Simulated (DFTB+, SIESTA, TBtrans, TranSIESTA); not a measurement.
# Green-function transport: thiophenedithiolate between two Ag chains, part 3 of 6

Which level of theory is enough for the transmission of thiophenedithiolate between two Ag chains? The current runs along the third cell vector; the first and last atoms are layers of the leads.

SIESTA 5.4.2, TranSIESTA 5.4.2, TBtrans 5.4.2, DFTB+ 25.1 and DFTB+ 25.1, with a numpy script; PBE, numerical atomic orbitals (DZP), PseudoDojo norm-conserving files converted to PSML; other levels are named step by step (the session's first sound run).

So far. Step 2 (One principal layer of the lead): SIESTA lists orbital radii in bohr. The longest on the lead's atoms, 6.90 bohr, is 3.65 Å, so two such orbitals overlap up to 7.30 Å; the nearest atoms of layers two apart are 10.64 Å apart. The projectors of the pseudopotentials let the Hamiltonian reach a little farther than the overlap. Step 3 (Self-consistent junction, 0 V, case PBE, DZP): The open region is not held to a fixed charge; it ends 0.0011 electron under neutrality, which is small.

## (4) Transmission at zero bias, case PBE, DZP

This step: PBE, numerical atomic orbitals (DZP), PseudoDojo norm-conserving files converted to PSML; open system by non-equilibrium Green functions (TBtrans 5.4.2).

With the Hamiltonian fixed, the transmission follows on an energy grid along the real axis; no further self-consistency is needed.

File TBT.fdf:

```
TS.Voltage 0 eV
%block TBT.k
  1 0 0 0.0
  0 1 0 0.0
  0 0 1 0.0
%endblock TBT.k
%block TBT.Contour.line
  from -2.0125 eV to 2.0125 eV
  delta 0.025 eV
  method mid-rule
%endblock TBT.Contour.line
TBT.T.Bulk true
TBT.DOS.Gf true
TBT.T.Eig 3
TBT.Elecs.Eta 0.0001 eV
TBT.DOS.A true
TBT.Current.Orb true
%include DEV.fdf
```

The run is started by

```bash
OMP_NUM_THREADS=1 mpirun -n 2 tbtrans TBT.fdf > dzp.tbt0.out
```

The log of the run:

```text
[set-up: chosen lines alone; mixer, timer, moment and ruler lines and repeats of a warning are left out throughout]
                           *  WELCOME TO TBtrans  *
reinit: Reading from file TBT.fdf
reinit: System Label: DEV
tbt: Number of transport k-points = 1
tbt: Electronic temperature (reference)             =  300.0000 K
tbt: No applied bias
tbt:           >> Electrodes <<
tbt: >> Left
tbt:   Chemical shift                               =    0.000000 eV
tbt:   Electronic temperature                       =  300.000000 K
tbt:   Electrode self-energy imaginary Eta          =  0.1000E-03 eV
tbt: >> Right
tbt:   Chemical shift                               =    0.000000 eV
tbt:   Electronic temperature                       =  300.000000 K
tbt:   Electrode self-energy imaginary Eta          =  0.1000E-03 eV
ts:              >> TBtrans contour <<
 Left principal cell is perfect!
 Right principal cell is perfect!
Region (13): [A]-device
  [ 4 -- 16 ]
  [ 1 -- 3 ]
  [ 4 -- 5 ]
  [ 17 -- 19 ]
  [ 15 -- 16 ]
Region (4): [TRI] device region
tbt: [memory] sum of electrode and sparse: 1.308 MB
tbt: Estimated file size of DEV.TBT.nc: 11.445 MB
[...]
Currents (ensure entire Fermi function window):
Left -> Right, V [V] / I [A]:  0.00000     V /  0.00000     A
Left -> Right, V [V] / P [W]:  0.00000     V /  0.00000     W
```

Elapsed: 3.1 s, on 2 MPI ranks of Intel Xeon Platinum 8375C at 2.90GHz (Ice Lake), shared host; peak memory 0.24 GiB.

This step gave:

```
transmission at the Fermi level : 7.27e-4
open channels of the lead       : 0.9997
conductance                     : 7.23e-4 G₀
thermopower                     : -1.743 μV/K
```

One spin; set to 0 where a lead has no channel. Transmission against energy, zero at the Fermi level:

| energy (eV) | transmission |
| --- | --- |
| -2.000 | 0.435 |
| -1.900 | 0.101 |
| -1.800 | 0.163 |
| -1.700 | 0.212 |
| -1.600 | 0.0508 |
| -1.525 | 0.785 |
| -1.500 | 0.541 |
| -1.400 | 0 |
| -1.300 | 0 |
| -1.200 | 0 |
| -1.100 | 1.5e-4 |
| -1.000 | 0.00142 |
| -0.900 | 9.0e-4 |
| -0.800 | 3.8e-4 |
| -0.700 | 7.9e-5 |
| -0.600 | 1.2e-6 |
| -0.500 | 9.5e-5 |
| -0.400 | 2.8e-4 |
| -0.300 | 4.6e-4 |
| -0.200 | 6.1e-4 |
| -0.100 | 6.9e-4 |
| 0.000 | 7.3e-4 |
| 0.100 | 7.3e-4 |
| 0.200 | 7.1e-4 |
| 0.300 | 6.8e-4 |
| 0.400 | 6.4e-4 |
| 0.500 | 6.1e-4 |
| 0.600 | 5.9e-4 |
| 0.700 | 5.7e-4 |
| 0.800 | 5.6e-4 |
| 0.900 | 5.5e-4 |
| 1.000 | 5.6e-4 |
| 1.100 | 5.7e-4 |
| 1.200 | 5.9e-4 |
| 1.300 | 6.1e-4 |
| 1.400 | 6.6e-4 |
| 1.500 | 7.1e-4 |
| 1.600 | 7.8e-4 |
| 1.700 | 8.7e-4 |
| 1.800 | 9.8e-4 |
| 1.900 | 0.00113 |
| 2.000 | 0.00132 |

Mulliken DOS an atom, one spin over height of the atomic layer and energy from the Fermi level.

log10 of the mean of each cell in states/eV. Values, 12 rows by 11 columns:
```
-1.1 -0.9 -1.7 -2.8 -2.8 -2.6 -2.8 -2.8 -1.7 -0.9 -1.1
-1.2 -0.8 -1.6 -2.7 -2.8 -2.8 -2.8 -2.7 -1.6 -0.8 -1.2
-1.3 -0.8 -1.5 -2.6 -2.7 -2.9 -2.7 -2.6 -1.5 -0.8 -1.3
-1.3 -0.8 -1.4 -2.5 -2.6 -3.0 -2.6 -2.5 -1.4 -0.8 -1.3
-1.1 -0.7 -1.3 -2.4 -2.5 -2.9 -2.5 -2.4 -1.3 -0.7 -1.1
-0.8 -0.7 -1.2 -2.4 -2.4 -2.8 -2.4 -2.4 -1.2 -0.7 -0.8
-0.4 -0.7 -1.1 -2.3 -2.3 -2.7 -2.3 -2.3 -1.1 -0.7 -0.4
-0.3 -0.8 -1.0 -2.4 -2.3 -2.5 -2.3 -2.4 -1.0 -0.8 -0.3
-0.4 -1.2 -1.1 -2.7 -2.4 -2.4 -2.4 -2.7 -1.1 -1.2 -0.4
-1.4 -2.0 -1.5 -3.1 -3.0 -2.1 -3.0 -3.1 -1.5 -2.0 -1.4
-0.1 -0.2 -0.3 -1.9 -1.7 -1.4 -1.7 -1.9 -0.3 -0.2 -0.1
 0.4 -0.3 -0.6 -1.1  0.0  0.2  0.0 -1.1 -0.6 -0.3  0.4
```
Columns: height of the atomic layer (Å) from 9.31 to 22.9 (not evenly spaced); rows upwards: energy from the Fermi level (eV) from -2 to 2.

One spin. Table of open channels of the lead by energy, zero at the Fermi level:

energy (eV), open channels of the lead and a bar:
```
   -2.000       3.00 ##############################
   -1.800       3.00 ##############################
   -1.600       1.00 ##########
   -1.400       0.00 
   -1.200       0.00 
   -1.000       1.00 ##########
   -0.800       1.00 ##########
   -0.600       1.00 ##########
   -0.400       1.00 ##########
   -0.200       1.00 ##########
    0.000       1.00 ##########
    0.200       1.00 ##########
    0.400       1.00 ##########
    0.600       1.00 ##########
    0.800       1.00 ##########
    1.000       1.00 ##########
    1.200       1.00 ##########
    1.400       1.00 ##########
    1.600       1.00 ##########
    1.800       1.00 ##########
    2.000       1.00 ##########
```

The eigenchannel transmission by energy, zero at the Fermi level:

| energy (eV) | channel 1 | channel 2 |
| --- | --- | --- |
| -2.000 | 0.366 | 0.0691 |
| -1.900 | 0.0978 | 0.00275 |
| -1.800 | 0.156 | 0.00702 |
| -1.700 | 0.203 | 0.00940 |
| -1.600 | 0.0508 | 6.4e-9 |
| -1.500 | 0.541 | 1.9e-10 |
| -1.400 | 4.4e-9 | 9.7e-11 |
| -1.300 | 1.1e-8 | 8.3e-10 |
| -1.200 | 6.1e-10 | 2.6e-11 |
| -1.100 | 1.5e-4 | 2.5e-12 |
| -1.000 | 0.00142 | 5.8e-13 |
| -0.900 | 9.0e-4 | 2.0e-13 |
| -0.800 | 3.8e-4 | 9.3e-14 |
| -0.700 | 7.9e-5 | 5.2e-14 |
| -0.600 | 1.2e-6 | 5.0e-14 |
| -0.500 | 9.5e-5 | 2.7e-14 |
| -0.400 | 2.8e-4 | 2.4e-14 |
| -0.300 | 4.6e-4 | 2.7e-14 |
| -0.200 | 6.1e-4 | 4.1e-14 |
| -0.100 | 6.9e-4 | 1.2e-13 |
| 0.000 | 7.3e-4 | 7.8e-9 |
| 0.100 | 7.3e-4 | 7.0e-14 |
| 0.200 | 7.1e-4 | 1.4e-14 |
| 0.300 | 6.8e-4 | 0 |
| 0.400 | 6.4e-4 | 0 |
| 0.500 | 6.1e-4 | 0 |
| 0.600 | 5.9e-4 | 0 |
| 0.700 | 5.7e-4 | 0 |
| 0.800 | 5.6e-4 | 0 |
| 0.900 | 5.5e-4 | 0 |
| 1.000 | 5.6e-4 | 0 |
| 1.100 | 5.7e-4 | 0 |
| 1.200 | 5.9e-4 | 0 |
| 1.300 | 6.1e-4 | 0 |
| 1.400 | 6.6e-4 | 0 |
| 1.500 | 7.1e-4 | 0 |
| 1.600 | 7.8e-4 | 0 |
| 1.700 | 8.7e-4 | 0 |
| 1.800 | 9.8e-4 | 0 |
| 1.900 | 0.00113 | 0 |
| 2.000 | 0.00132 | 0 |

The conductance is 7.2e-4 G0. At the Fermi level one eigenchannel carries it, with T = 7.3e-4. The thermopower is negative, since T(E) rises through the Fermi level. The density of states has a one-point peak at -0.00 eV that leaves no mark in T(E): a state that the leads don't reach. Once a bias window covers it, its filling is not fixed by the method. By hand: With G0 = 2e²/h = 77.48 µS, G = 7.2e-4 × 77.48 µS = 0.0560 µS, a resistance of 17.9 MΩ. Mott's formula S = −(π²k²T/3e) d ln T/dE has the factor 7.33 µV/K × eV at 300 K; T(−0.05 eV) = 7.15e-4 and T(+0.05 eV) = 7.30e-4 give a slope of 0.212 per eV and S ≈ -1.56 µV/K, against -1.74 from the full integral.

## (5) The open system under bias, bias 0.3 V

This step: PBE, numerical atomic orbitals (DZP), PseudoDojo norm-conserving files converted to PSML; open system by non-equilibrium Green functions (TranSIESTA 5.4.2).

The lower lead's level is set to +0.15 eV and the upper one's to -0.15 eV. The run starts from the density of the voltage before, since a large jump in bias often fails to converge.

File DEV.fdf:

```
SystemLabel DEV
NumberOfAtoms 19
NumberOfSpecies 4
%block ChemicalSpeciesLabel
  1 47 Ag
  2 16 S
  3 1 H
  4 6 C
%endblock ChemicalSpeciesLabel
LatticeConstant 1.0 Ang
%block LatticeVectors
  15.951333 0.000000 0.000000
  0.000000 9.000000 0.000000
  0.000000 0.000000 32.171984
%endblock LatticeVectors
AtomicCoordinatesFormat Ang
%block AtomicCoordinatesAndAtomicSpecies
  7.975667 4.500000 1.330000 1
  7.975667 4.500000 3.990000 1
  7.975667 4.500000 6.650000 1
  7.975667 4.500000 9.310000 1
  7.975667 4.500000 11.970000 1
  10.107683 4.500001 13.156637 2
  12.701332 4.499997 14.761733 3
  10.529199 4.500001 14.856587 4
  11.806139 4.500001 15.372143 4
  9.344907 4.499996 16.085993 2
  11.806140 4.499998 16.799841 4
  10.529201 4.499998 17.315399 4
  12.701333 4.499997 17.410250 3
  10.107684 4.499995 19.015348 2
  7.975667 4.500000 20.201984 1
  7.975667 4.500000 22.861984 1
  7.975667 4.500000 25.521984 1
  7.975667 4.500000 28.181984 1
  7.975667 4.500000 30.841984 1
%endblock AtomicCoordinatesAndAtomicSpecies
XC.Functional GGA
XC.Authors PBE
PAO.BasisSize DZP
PAO.EnergyShift 0.01 Ry
PAO.SplitNorm 0.15
Mesh.Cutoff 300 Ry
ElectronicTemperature 300 K
Spin non-polarized
MaxSCFIterations 120
SCF.MustConverge true
SCF.DM.Tolerance 0.002
SCF.H.Tolerance 0.03 eV
TS.SCF.DM.Tolerance 0.0001
TS.SCF.H.Tolerance 3.675e-04 Ry
SCF.Mixer.Method Pulay
SCF.Mixer.Weight 0.1
SCF.Mixer.History 4
WriteMullikenPop 1
%block kgrid.MonkhorstPack
  1 0 0 0.0
  0 1 0 0.0
  0 0 5 0.0
%endblock kgrid.MonkhorstPack
%block TS.Elecs
  Left
  Right
%endblock TS.Elecs
%block TS.Elec.Left
  HS ELEC.TSHS
  DM-init bulk
  chemical-potential Left
  semi-inf-direction -A3
  electrode-position 1
  bulk true
  Eta 0.0001 eV
  Out-of-core true
  tbt.Out-of-core false
%endblock TS.Elec.Left
%block TS.Elec.Right
  HS ELEC.TSHS
  DM-init bulk
  chemical-potential Right
  semi-inf-direction +A3
  electrode-position end -1
  bulk true
  Eta 0.0001 eV
  Out-of-core true
  tbt.Out-of-core false
%endblock TS.Elec.Right
%block TS.ChemPots
  Left
  Right
%endblock TS.ChemPots
%block TS.ChemPot.Left
  mu V/2
  contour.eq
    begin
      C-Left
      T-Left
    end
%endblock TS.ChemPot.Left
%block TS.Contour.C-Left
  part circle
  from -110.0 eV + V/2 to -10 kT + V/2
  points 40
  method g-legendre
%endblock TS.Contour.C-Left
%block TS.Contour.T-Left
  part tail
  from prev to inf
  points 10
  method g-fermi
%endblock TS.Contour.T-Left
%block TS.ChemPot.Right
  mu -V/2
  contour.eq
    begin
      C-Right
      T-Right
    end
%endblock TS.ChemPot.Right
%block TS.Contour.C-Right
  part circle
  from -110.0 eV - V/2 to -10 kT - V/2
  points 40
  method g-legendre
%endblock TS.Contour.C-Right
%block TS.Contour.T-Right
  part tail
  from prev to inf
  points 10
  method g-fermi
%endblock TS.Contour.T-Right
TS.Elecs.Neglect.Principal true
TS.Contours.Eq.Pole 2.5 eV
%block TS.Contours.nEq
  neq
%endblock TS.Contours.nEq
%block TS.Contour.nEq.neq
  part line
  from -|V|/2 - 5 kT to |V|/2 + 5 kT
  delta 0.02 eV
  method mid-rule
%endblock TS.Contour.nEq.neq
SaveElectrostaticPotential true
DM.UseSaveDM true
SolutionMethod transiesta
TS.Voltage 0.3 eV
TS.SCF.dQ.Converge false
TS.Contours.nEq.Eta 0.005 eV
```

The run is started by

```bash
OMP_NUM_THREADS=1 mpirun -n 2 siesta DEV.fdf > dzp.scf0.3.out
```

The log of the run:

```text
[set-up: chosen lines alone; mixer, timer, moment and ruler lines and repeats of a warning are left out throughout]
                           *  WELCOME TO SIESTA  *
reinit: Reading from file DEV.fdf
reinit: System Label: DEV
Semicore shell(s) with  8 electrons included in the valence for Ag
# WARNING: This information might be incomplete!
siesta: System type = chain
initatomlists: Number of atoms, orbitals, and projectors:     19   291   276
redata: Spin configuration                          = none
redata: Mesh Cutoff                                 =   300.0000 Ry
redata: Max. number of SCF Iter                     =      120
Total number of electrons:   226.000000
siesta: k-grid: Number of k-points = 3
ts: Voltage                                         =    0.3000 Volts
ts: Electronic temperature                          =  300.000000 K
ts: Solution method                                 =    BTD
ts:           >> Electrodes <<
ts: >> Left
ts:   Semi-infinite direction for electrode         = negative wrt. E3
ts:   Chemical shift                                =    0.150000 eV
ts:   Electronic temperature                        =  300.000000 K
ts:   Bulk H, S in electrode region                 =    T
ts: >> Right
ts:   Semi-infinite direction for electrode         = positive wrt. E3
ts:   Chemical shift                                =   -0.150000 eV
ts:   Electronic temperature                        =  300.000000 K
ts:   Bulk H, S in electrode region                 =    T
ts:            >> Residual contour <<
ts:    Number of poles                              =   16
ts:    Number of poles                              =   16
ts:          >> Equilibrium contour <<
ts:         >> non-Equilibrium contour <<
 Left principal cell is perfect!
 Right principal cell is perfect!
Attempting to read DM, EDM from TSDE file... Succeeded...
                     *  WELCOME TO TRANSIESTA  *
InitMesh: MESH = 180 x 96 x 360 = 6220800
InitMesh: Mesh cutoff (required, used) =   300.000   314.456 Ry
[...]
transiesta: Charge distribution, target =    226.00000
Total charge                  [Q]  :    225.99869
Device                        [D]  :    111.67230
Left                          [E1] :    56.64805
Left                 / device [C1] :     0.33917
Right                         [E2] :    56.64805
Right                / device [C2] :     0.33917
Other                         [O]  :      0.35195
Excess charge                [dQ]  : -1.31107E-03
ts-q:         D        E1        C1        E2        C2         dQ
ts-q:   111.769    56.648     0.336    56.648     0.341  0.943E-01
[...]
iscf     Eharris(eV)        E_KS(eV)     FreeEng(eV)     dDmax    Ef(eV) dHmax(eV)
ts-scf:    1   -52125.961807   -52125.850424   -52125.850424  0.077200 -4.232312  1.306617
ts-q:   111.713    56.648     0.340    56.648     0.346  0.468E-01
ts-scf:    2   -52125.517699   -52125.723879   -52125.723879  0.055514 -4.232312  0.645527
ts-q:   111.447    56.648     0.341    56.648     0.347 -0.217E+00
ts-scf:    3   -52123.094615   -52124.540573   -52124.540573  0.074338 -4.232312  1.504560
ts-q:   111.686    56.648     0.339    56.648     0.345  0.188E-01
ts-scf:    4   -52126.649582   -52125.645330   -52125.645330  0.057394 -4.232312  0.201638
ts-q:   111.659    56.648     0.339    56.648     0.345 -0.942E-02
ts-scf:    5   -52125.412104   -52125.531375   -52125.531375  0.013763 -4.232312  0.147184
ts-q:   111.662    56.648     0.339    56.648     0.344 -0.716E-02
ts-scf:    6   -52125.540813   -52125.535979   -52125.535979  0.001594 -4.232312  0.113787
ts-q:   111.663    56.648     0.338    56.648     0.344 -0.645E-02
ts-scf:    7   -52125.544138   -52125.540102   -52125.540102  0.004035 -4.232312  0.108908
ts-q:   111.671    56.648     0.338    56.648     0.343  0.114E-02
ts-scf:    8   -52125.610173   -52125.575048   -52125.575048  0.016198 -4.232312  0.054235
ts-q:   111.676    56.648     0.339    56.648     0.343  0.544E-02
ts-scf:    9   -52125.610549   -52125.592670   -52125.592670  0.001817 -4.232312  0.005572
ts-q:   111.674    56.648     0.339    56.648     0.343  0.299E-02
ts-scf:   10   -52125.572706   -52125.582777   -52125.582777  0.001395 -4.232312  0.021416
ts-q:   111.675    56.648     0.339    56.648     0.343  0.406E-02
ts-scf:   11   -52125.590740   -52125.586723   -52125.586723  0.000584 -4.232312  0.015969
ts-q:   111.674    56.648     0.339    56.648     0.343  0.360E-02
ts-scf:   12   -52125.584900   -52125.585842   -52125.585842  0.000711 -4.232312  0.021386
ts-q:   111.675    56.648     0.339    56.648     0.343  0.439E-02
[... 53 further cycles ...]
ts-scf:   66   -52125.585010   -52125.582922   -52125.582922  0.000157 -4.232312  0.017559
ts-q:   111.675    56.648     0.338    56.648     0.343  0.450E-02
ts-scf:   67   -52125.595771   -52125.589310   -52125.589310  0.000504 -4.232312  0.005816
ts-q:   111.675    56.648     0.338    56.648     0.343  0.453E-02
ts-scf:   68   -52125.589562   -52125.589435   -52125.589435  0.000045 -4.232312  0.005554
ts-q:   111.675    56.648     0.338    56.648     0.343  0.457E-02
ts-scf:   69   -52125.589752   -52125.589592   -52125.589592  0.000017 -4.232312  0.005269
ts-q:   111.676    56.648     0.338    56.648     0.343  0.530E-02
ts-scf:   70   -52125.595235   -52125.592396   -52125.592396  0.000798 -4.232312  0.000382
ts-q:   111.676    56.648     0.338    56.648     0.343  0.500E-02
ts-scf:   71   -52125.589880   -52125.591146   -52125.591146  0.000121 -4.232312  0.001899
ts-q:   111.675    56.648     0.338    56.648     0.343  0.459E-02
ts-scf:   72   -52125.587930   -52125.589548   -52125.589548  0.000361 -4.232312  0.004930
ts-q:   111.675    56.648     0.338    56.648     0.343  0.473E-02
ts-scf:   73   -52125.590311   -52125.589925   -52125.589925  0.001659 -4.232312  0.004000
ts-q:   111.676    56.648     0.338    56.648     0.343  0.520E-02
ts-scf:   74   -52125.594021   -52125.591963   -52125.591963  0.001201 -4.232312  0.000387
ts-q:   111.676    56.648     0.338    56.648     0.343  0.556E-02
ts-scf:   75   -52125.594955   -52125.593450   -52125.593450  0.000120 -4.232312  0.002277
ts-q:   111.676    56.648     0.338    56.648     0.343  0.513E-02
ts-scf:   76   -52125.589943   -52125.591708   -52125.591708  0.000136 -4.232312  0.000870
ts-q:   111.676    56.648     0.338    56.648     0.343  0.502E-02
ts-scf:   77   -52125.590754   -52125.591234   -52125.591234  0.000085 -4.232312  0.001661
SCF Convergence by DM+H criterion
max |DM_out - DM_in|         :     0.0000851789
max |H_out - H_in|      (eV) :     0.0016606114
     Q(TS) - Q(dev)          :     0.0050219192
SCF cycle converged after 77 iterations
[...]
siesta: E_KS(eV) =           -43731.3504
[...]
Max    2.591754    constrained
[...]
Max    2.591754    constrained
[...]
transiesta: Charge distribution, target =    226.00000
Total charge                  [Q]  :    226.00502
Device                        [D]  :    111.67576
Left                          [E1] :    56.64805
Left                 / device [C1] :     0.33849
Right                         [E2] :    56.64805
Right                / device [C2] :     0.34273
Other                         [O]  :      0.35195
Excess charge                [dQ]  :  5.02192E-03
[...]
siesta: Final energy (eV):
siesta:  Band Struct. =   -6494.729034
siesta:       Kinetic =   15323.636989
siesta:       Hartree =   41180.839363
siesta:         Edftu =       0.000000
siesta:       Eso     =       0.000000
siesta:    Ext. field =       0.000000
siesta:         Exch. =   -6435.976926
siesta:         Corr. =    -379.300280
siesta:     Bulk bias =       0.000000
siesta:   Exch.-corr. =   -6815.277205
siesta:  Ion-electron =  -98377.858533
siesta:       Ion-ion =    4957.309015
siesta:       Ekinion =       0.000000
siesta: D3 dispersion =       0.000000
siesta:         Total =  -43731.350372
ts:         E-dN  =       0.646345
ts:     Band Stru =   -2861.557998
ts:       Kinetic =    6603.769535
ts:      Ion-elec =  -98052.231942
ts:         Total =  -52125.591234
siesta:         Fermi =      -4.232312
siesta: Atomic forces (eV/Ang):
siesta:      1   -0.000008   -0.000000   -0.068128
siesta:      2    0.001578    0.000000   -0.142398
siesta:      3   -0.040545   -0.000000    0.209700
siesta:      4   -0.018362    0.000000   -0.071974
siesta:      5    0.554620    0.000001   -0.025154
siesta:      6    0.290105    0.000001    0.237766
siesta:      7    0.673176    0.000007   -0.536589
siesta:      8   -2.001481   -0.000004   -2.591754
siesta:      9    1.276481   -0.000016    1.643695
siesta:     10   -1.465628    0.000011    0.012157
siesta:     11    1.280818    0.000016   -1.608095
siesta:     12   -2.052204   -0.000011    2.476750
siesta:     13    0.675313   -0.000000    0.535711
siesta:     14    0.317265   -0.000004   -0.110781
siesta:     15    0.557368    0.000000   -0.061748
siesta:     16   -0.002895    0.000000    0.049420
siesta:     17   -0.042053    0.000000   -0.098269
siesta:     18    0.001482   -0.000000    0.149779
siesta:     19   -0.000009   -0.000000   -0.064156
siesta: ----------------------------------------
siesta:    Tot    0.005022    0.000000   -0.064067
[...]
WARNING: BASIS_ENTHALPY and BASIS_HARRIS_ENTHALPY files are deprecated. They will be removed in future releases.
[...]
Mulliken Atomic Populations:
Atom #   charge [q] valence [e]  Species
     1     0.000000   19.000000  Ag
     2     0.000749   18.999251  Ag
     3     0.005982   18.994018  Ag
     4    -0.088017   19.088017  Ag
     5     0.095113   18.904887  Ag
     6    -0.117338    6.117338  S
     7    -0.231701    1.231701  H
     8     0.095525    3.904475  C
     9     0.183875    3.816125  C
    10     0.087807    5.912193  S
    11     0.182146    3.817854  C
    12     0.096507    3.903493  C
    13    -0.232928    1.232928  H
    14    -0.123552    6.123552  S
    15     0.110693   18.889307  Ag
    16    -0.074492   19.074492  Ag
    17     0.003853   18.996147  Ag
    18     0.000758   18.999242  Ag
    19    -0.000000   19.000000  Ag
--------------------
 Total    -0.005022
[...]
dhscf: Vacuum level (max, mean) =    0.354752   -0.001867 eV
[...]
Job completed
Job completed
```

Wall time 3.4 min (2 MPI ranks); peak memory 1.3 GiB.

Numbers from this step:

```yaml
excess_charge_of_the_open_region: 0.00502 e
```

Electrostatic, mean over the points within 1.5 Å of the atoms' projections. The potential energy less that at 0 V, bias 0.3 V by z:

| z (Å) | potential energy less that at 0 V, bias 0.3 V (eV) |
| --- | --- |
| 0 | 0.150 |
| 2 | 0.142 |
| 4 | 0.136 |
| 6 | 0.132 |
| 8 | 0.132 |
| 10 | 0.132 |
| 12 | 0.109 |
| 14 | 0.0852 |
| 16 | 0.0580 |
| 18 | 0.0166 |
| 20 | -0.0330 |
| 22 | -0.118 |
| 24 | -0.118 |
| 26 | -0.124 |
| 28 | -0.132 |
| 30 | -0.141 |
| 32 | -0.150 |

The open region is not held to a fixed charge; it ends 0.0050 electron over neutrality, which is small.

(Continued in part 4 of 6.)

[Logs are printed without paths, hosts, clocks, repeated set-up lines and the standing remarks that a program may print on its own settings, such as how far it seeks lower states.]

[Hosts, paths, dates, database ids (printed as entryN), source tags and the programs' standing remarks are cut or masked in the printed files.]

[The hand estimate by Mott's formula is printed only where it lies within 25 % of the full integral.]
